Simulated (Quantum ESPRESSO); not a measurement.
# Magnetic state of CrSiTe3 from several starts

Does CrSiTe3 prefer parallel or opposed moments?

Program: Quantum ESPRESSO 7.5. Level of theory: PBEsol with U = 3.5 eV on Cr d (ortho-atomic projectors); plane waves with GBRV 1.5 PBEsol potentials, no spin-orbit coupling. Results are calculated unless marked as measured.

**1. The starting structure**

It takes space group R-3 (No. 148, trigonal). Conventional cell: a = 6.831 Å, b = 6.831 Å, c = 21.773 Å, α = 90.00°, β = 90.00°, γ = 120.00°. Nearest to Cr lie 6 Te at 2.79 to 2.80 Å. Si has 1 Si at 2.27 Å and 3 Te at 2.53 Å nearest. Nearest to Te lie 1 Si at 2.53 Å and 2 Cr at 2.79 to 2.80 Å. Farther neighbours and most contacts between anions are not listed.

The cell comes from Materials Project 2023-11-01, a database of computed structures, and need not be the stable phase.

**2. Run 1, typed as ferro ++**

The signs are those of the starting moments on the seeded atoms, the atoms that are given a moment.

Input file pw.in:

```
&CONTROL
  calculation = 'scf'
  prefix = 'pwscf'
  outdir = './tmp'
  pseudo_dir = './pseudo'
  disk_io = 'nowf'
/
&SYSTEM
  ibrav = 0
  celldm(1) = 8
  nat = 10
  ntyp = 3
  ecutwfc = 40
  ecutrho = 280
  nbnd = 52
  occupations = 'smearing'
  smearing = 'fd'
  degauss = 0.00367493
  nspin = 2
  starting_magnetization(1) = 0.2143
  starting_magnetization(2) = 0
  starting_magnetization(3) = 0
/
&ELECTRONS
  conv_thr = 2d-08
  electron_maxstep = 150
  mixing_beta = 0.3
/
ATOMIC_SPECIES
Cr     51.9961 cr_pbesol_v1.5.uspp.F.UPF
Si     28.0850 si_pbesol_v1.uspp.F.UPF
Te    127.6000 te_pbesol_v1.uspp.F.UPF
CELL_PARAMETERS alat
   0.8067385939986    0.4657707444155    1.7143779670744
  -0.8067385939986    0.4657707444155    1.7143779670744
   0.0000000000000   -0.9315414888310    1.7143779670744
ATOMIC_POSITIONS crystal
Cr      0.6661873000    0.6661873000    0.6661873000
Cr      0.3338127000    0.3338127000    0.3338127000
Si      0.0522024200    0.0522024200    0.0522024200
Si      0.9477975800    0.9477975800    0.9477975800
Te      0.7211835100    0.0776504400    0.4397477900
Te      0.4397477900    0.7211835100    0.0776504400
Te      0.0776504400    0.4397477900    0.7211835100
Te      0.9223495600    0.5602522100    0.2788164900
Te      0.5602522100    0.2788164900    0.9223495600
Te      0.2788164900    0.9223495600    0.5602522100
K_POINTS automatic
4 4 4 0 0 0
HUBBARD {ortho-atomic}
U Cr-3d 3.5000
```

The run is started by

```sh
> OMP_NUM_THREADS=1 mpirun -n 4 pw.x -nk 4 -in pw.in > pw.out
```

Log:

```text
Program PWSCF v.7.5 starts

     Message from routine setup:
     using ibrav=0 with symmetry is DISCOURAGED, use correct ibrav instead

     K-points division:     npool     =       4
     Subspace diagonalization in iterative solution of the eigenvalue problem:

     G-vector sticks info
     --------------------
     sticks:   dense  smooth     PW     G-vecs:    dense   smooth      PW
     Sum        4089    2337    659               156649    67585   10313

     Using Slab Decomposition

     bravais-lattice index     =            0
     lattice parameter (alat)  =       8.0000  a.u.
     unit-cell volume          =    1978.9409 (a.u.)^3
     number of atoms/cell      =           10
     number of atomic types    =            3
     number of electrons       =        72.00
     number of Kohn-Sham states=           52
     kinetic-energy cutoff     =      40.0000  Ry
     charge density cutoff     =     280.0000  Ry
     scf convergence threshold =      2.0E-08
     mixing beta               =       0.3000
     number of iterations used =            8  plain     mixing
     Exchange-correlation= SLA  PW   PSX  PSC
                           (   1   4  10   8   0   0   0)
     Hubbard projectors: ortho-atomic
     Hubbard parameters of DFT+U (Dudarev formulation) in eV:
     U(Cr-3d) =  3.5000

     Internal variables: lda_plus_u =T, lda_plus_u_kind = 0

     Internal variables: orbital_resolved =F, hub_pot_fix =F, apply_U = F

     celldm(1)=   8.000000  celldm(2)=   0.000000  celldm(3)=   0.000000
     celldm(4)=   0.000000  celldm(5)=   0.000000  celldm(6)=   0.000000

     crystal axes: (cart. coord. in units of alat)
               a(1) = (   0.806739   0.465771   1.714378 )
               a(2) = (  -0.806739   0.465771   1.714378 )
               a(3) = (   0.000000  -0.931541   1.714378 )

     reciprocal axes: (cart. coord. in units 2 pi/alat)
               b(1) = (  0.619779  0.357830  0.194434 )
               b(2) = ( -0.619779  0.357830  0.194434 )
               b(3) = (  0.000000 -0.715660  0.194434 )

     PseudoPot. # 1 for Cr read from file:
     cr_pbesol_v1.5.uspp.F.UPF
     Pseudo is Ultrasoft + core correction, Zval = 14.0
     Generated by new atomic code, or converted to UPF format
     Using radial grid of  857 points,  6 beta functions with:
                l(1) =   0
                l(2) =   0
                l(3) =   1
                l(4) =   1
                l(5) =   2
                l(6) =   2
     Q(r) pseudized with  8 coefficients,  rinner =    0.950   0.950   0.950
                                                       0.950   0.950

     PseudoPot. # 2 for Si read from file:
     si_pbesol_v1.uspp.F.UPF
     Pseudo is Ultrasoft + core correction, Zval =  4.0
     Generated by new atomic code, or converted to UPF format
     Using radial grid of  899 points,  6 beta functions with:
                l(1) =   0
                l(2) =   0
                l(3) =   1
                l(4) =   1
                l(5) =   2
                l(6) =   2
     Q(r) pseudized with  8 coefficients,  rinner =    0.900   0.900   0.900
                                                       0.900   0.900

     PseudoPot. # 3 for Te read from file:
     te_pbesol_v1.uspp.F.UPF
     Pseudo is Ultrasoft + core correction, Zval =  6.0
     Generated by new atomic code, or converted to UPF format
     Using radial grid of  891 points,  5 beta functions with:
                l(1) =   0
                l(2) =   0
                l(3) =   1
                l(4) =   1
                l(5) =   2
     Q(r) pseudized with  6 coefficients,  rinner =    1.800   1.800   1.800
                                                       1.800   1.800

     atomic species   valence    mass     pseudopotential
     Cr               14.00    51.99610     Cr( 1.00)
     Si                4.00    28.08500     Si( 1.00)
     Te                6.00   127.60000     Te( 1.00)

     Starting magnetic structure
     atomic species   magnetization
     Cr              0.214
     Si              0.000
     Te              0.000

      6 Sym. Ops., with inversion, found

   Cartesian axes

     site n.     atom                  positions (alat units)
         1        Cr     tau(   1) = (   0.0000000  -0.0000000   3.4262905  )
         2        Cr     tau(   2) = (  -0.0000000  -0.0000000   1.7168434  )
         3        Si     tau(   3) = (   0.0000000   0.0000000   0.2684840  )
         4        Si     tau(   4) = (   0.0000000  -0.0000000   4.8746499  )
         5        Te     tau(   5) = (   0.5191630  -0.0375698   2.1233972  )
         6        Te     tau(   6) = (  -0.2270451   0.4683932   2.1233972  )
         7        Te     tau(   7) = (  -0.2921179  -0.4308234   2.1233972  )
         8        Te     tau(   8) = (   0.2921179   0.4308234   3.0197367  )
         9        Te     tau(   9) = (   0.2270451  -0.4683932   3.0197367  )
        10        Te     tau(  10) = (  -0.5191630   0.0375698   3.0197367  )

     number of k points=    14  Fermi-Dirac smearing, width (Ry)=  0.0037
                       cart. coord. in units 2pi/alat
        k(    1) = (   0.0000000   0.0000000   0.0000000), wk =   0.0156250
        k(    2) = (   0.0000000  -0.1789149   0.0486085), wk =   0.0937500
        k(    3) = (   0.0000000   0.3578298  -0.0972170), wk =   0.0468750
        k(    4) = (  -0.1549449  -0.0894575   0.0972170), wk =   0.0937500
        k(    5) = (  -0.1549449   0.4472873  -0.0486085), wk =   0.0937500
        [... 9 further k-points ...]

     Dense  grid:   156649 G-vectors     FFT dimensions: (  90,  90,  90)

     Smooth grid:    67585 G-vectors     FFT dimensions: (  64,  64,  64)

     Generating pointlists ...
     new r_m :   0.2722 (alat units)  2.1774 (a.u.) for type    1
     new r_m :   0.2215 (alat units)  1.7720 (a.u.) for type    2
     new r_m :   0.2461 (alat units)  1.9684 (a.u.) for type    3

     Initial potential from superposition of free atoms

     starting charge      69.9975, renormalised to      72.0000

     negative rho (up, down):  9.520E-04 6.140E-04

     STARTING HUBBARD OCCUPATIONS:

     =================== HUBBARD OCCUPATIONS ===================
     ------------------------ ATOM    1 ------------------------
     Tr[ns(  1)] (up, down, total) =   3.40000  0.00000  3.40000
     Atomic magnetic moment for atom   1 =   3.40000
     [... lines left out ...]
     ------------------------ ATOM    2 ------------------------
     Tr[ns(  2)] (up, down, total) =   3.40000  0.00000  3.40000
     Atomic magnetic moment for atom   2 =   3.40000
     [... lines left out ...]
     Number of occupied Hubbard levels =    6.8000

     Atomic wfc used for Hubbard projectors are orthogonalized

     Starting wfcs are   52 randomized atomic wfcs

     Self-consistent Calculation

     iteration #  1     ecut=    40.00 Ry     beta= 0.30
     Davidson diagonalization with overlap
     ethr =  1.00E-02,  avg # of iterations =  3.5

     =================== HUBBARD OCCUPATIONS ===================
     ------------------------ ATOM    1 ------------------------
     Tr[ns(  1)] (up, down, total) =   4.41732  0.58210  4.99942
     Atomic magnetic moment for atom   1 =   3.83522
     [... lines left out ...]
     ------------------------ ATOM    2 ------------------------
     Tr[ns(  2)] (up, down, total) =   4.41732  0.58210  4.99942
     Atomic magnetic moment for atom   2 =   3.83522
     [... lines left out ...]
     Number of occupied Hubbard levels =    9.9988

     negative rho (up, down):  3.580E-04 1.010E-03

     total energy              =    -527.98550273 Ry
     estimated scf accuracy    <       1.33328138 Ry

     total magnetization       =     6.06 Bohr mag/cell
     absolute magnetization    =     9.17 Bohr mag/cell

     iteration #  2     ecut=    40.00 Ry     beta= 0.30
     Davidson diagonalization with overlap
     ethr =  1.85E-03,  avg # of iterations =  2.5

     negative rho (up, down):  2.691E-04 1.879E-03

     total energy              =    -528.19072397 Ry
     estimated scf accuracy    <       1.13193260 Ry

     total magnetization       =     6.00 Bohr mag/cell
     absolute magnetization    =     7.72 Bohr mag/cell

     iteration #  3     ecut=    40.00 Ry     beta= 0.30
     Davidson diagonalization with overlap
     ethr =  1.57E-03,  avg # of iterations =  1.1

     negative rho (up, down):  0.000E+00 5.028E-03

     total energy              =    -528.31481710 Ry
     estimated scf accuracy    <       0.06243996 Ry

     total magnetization       =     6.01 Bohr mag/cell
     absolute magnetization    =     8.98 Bohr mag/cell

     [... further iterations left out ...]

     iteration # 10     ecut=    40.00 Ry     beta= 0.30
     Davidson diagonalization with overlap
     ethr =  1.54E-08,  avg # of iterations =  2.0

     negative rho (up, down):  0.000E+00 1.007E-02

     total energy              =    -528.33672939 Ry
     estimated scf accuracy    <       0.00000269 Ry

     total magnetization       =     6.00 Bohr mag/cell
     absolute magnetization    =     9.48 Bohr mag/cell

     iteration # 11     ecut=    40.00 Ry     beta= 0.30
     Davidson diagonalization with overlap
     ethr =  3.73E-09,  avg # of iterations =  2.1

     negative rho (up, down):  0.000E+00 1.008E-02

     total energy              =    -528.33673139 Ry
     estimated scf accuracy    <       0.00000061 Ry

     total magnetization       =     6.00 Bohr mag/cell
     absolute magnetization    =     9.49 Bohr mag/cell

     iteration # 12     ecut=    40.00 Ry     beta= 0.30
     Davidson diagonalization with overlap
     ethr =  8.49E-10,  avg # of iterations =  2.7

     negative rho (up, down):  0.000E+00 1.009E-02

     total energy              =    -528.33673203 Ry
     estimated scf accuracy    <       0.00000011 Ry

     total magnetization       =     6.00 Bohr mag/cell
     absolute magnetization    =     9.50 Bohr mag/cell

     iteration # 13     ecut=    40.00 Ry     beta= 0.30
     Davidson diagonalization with overlap
     ethr =  1.49E-10,  avg # of iterations =  2.6

     negative rho (up, down):  0.000E+00 1.009E-02

     Magnetic moment per site  (integrated on atomic sphere of radius R)
     atom   1 (R=0.272)  charge= 12.5420  magn=  3.5447
     atom   2 (R=0.272)  charge= 12.5420  magn=  3.5447
     atom   3 (R=0.221)  charge=  1.6142  magn=  0.0085
     atom   4 (R=0.221)  charge=  1.6142  magn=  0.0085
     atom   5 (R=0.246)  charge=  2.6811  magn= -0.1332
     atom   6 (R=0.246)  charge=  2.6811  magn= -0.1332
     atom   7 (R=0.246)  charge=  2.6811  magn= -0.1332
     atom   8 (R=0.246)  charge=  2.6811  magn= -0.1332
     atom   9 (R=0.246)  charge=  2.6811  magn= -0.1332
     atom  10 (R=0.246)  charge=  2.6811  magn= -0.1332

     End of self-consistent calculation

     =================== HUBBARD OCCUPATIONS ===================
     ------------------------ ATOM    1 ------------------------
     Tr[ns(  1)] (up, down, total) =   4.15614  0.34195  4.49809
     Atomic magnetic moment for atom   1 =   3.81419
     [... lines left out ...]
     ------------------------ ATOM    2 ------------------------
     Tr[ns(  2)] (up, down, total) =   4.15614  0.34195  4.49809
     Atomic magnetic moment for atom   2 =   3.81419
     [... lines left out ...]
     Number of occupied Hubbard levels =    8.9962

     [... lines left out ...]
     the Fermi energy is     5.8593 ev

!    total energy              =    -528.33673212 Ry
     estimated scf accuracy    <          8.7E-09 Ry
     smearing contrib. (-TS)   =      -0.00016269 Ry
     internal energy E=F+TS    =    -528.33656943 Ry

     The total energy is F=E-TS. E is the sum of the following terms:
     one-electron contribution =    -348.27843413 Ry
     hartree contribution      =     197.30275795 Ry
     xc contribution           =    -139.38159154 Ry
     ewald contribution        =    -238.19940137 Ry
     Hubbard energy            =       0.22009966 Ry

     total magnetization       =     6.00 Bohr mag/cell
     absolute magnetization    =     9.50 Bohr mag/cell

     convergence has been achieved in  13 iterations

=------------------------------------------------------------------------------=
   JOB DONE.
=------------------------------------------------------------------------------=
```

Elapsed: 2 min, on 4 MPI ranks of Arm Neoverse V1, shared host; peak memory 1.5 GiB.

Spin moment in the atom's sphere by atom:

| atom | spin moment in the atom's sphere (μB) |
| --- | --- |
| Cr1 | 3.54 |
| Cr2 | 3.54 |
| Si3 | 0.01 |
| Si4 | 0.01 |
| Te5 | -0.13 |
| Te6 | -0.13 |
| Te7 | -0.13 |
| Te8 | -0.13 |
| Te9 | -0.13 |
| Te10 | -0.13 |

This step gave:

```
smearing term TS       : 0.002214 eV
magnetization          : 6.001 μB
absolute magnetization : 9.502 μB
final state            : ferromagnetic
```

(Part 1 of 3 ends here.)

[Logs and program files are shortened in this print: banners, set-up blocks, solver, clock and traceback lines can be left out without a mark of their own.]

[Logs are printed without paths, hosts, clocks, repeated set-up lines and the standing remarks that a program may print on its own settings, such as how far it seeks lower states.]

[Hosts, paths, dates, database ids (printed as entryN), source tags and the programs' standing remarks are cut or masked in the printed files.]

[Where a cell is said to come from a database of computed structures, the database is the Materials Project.]
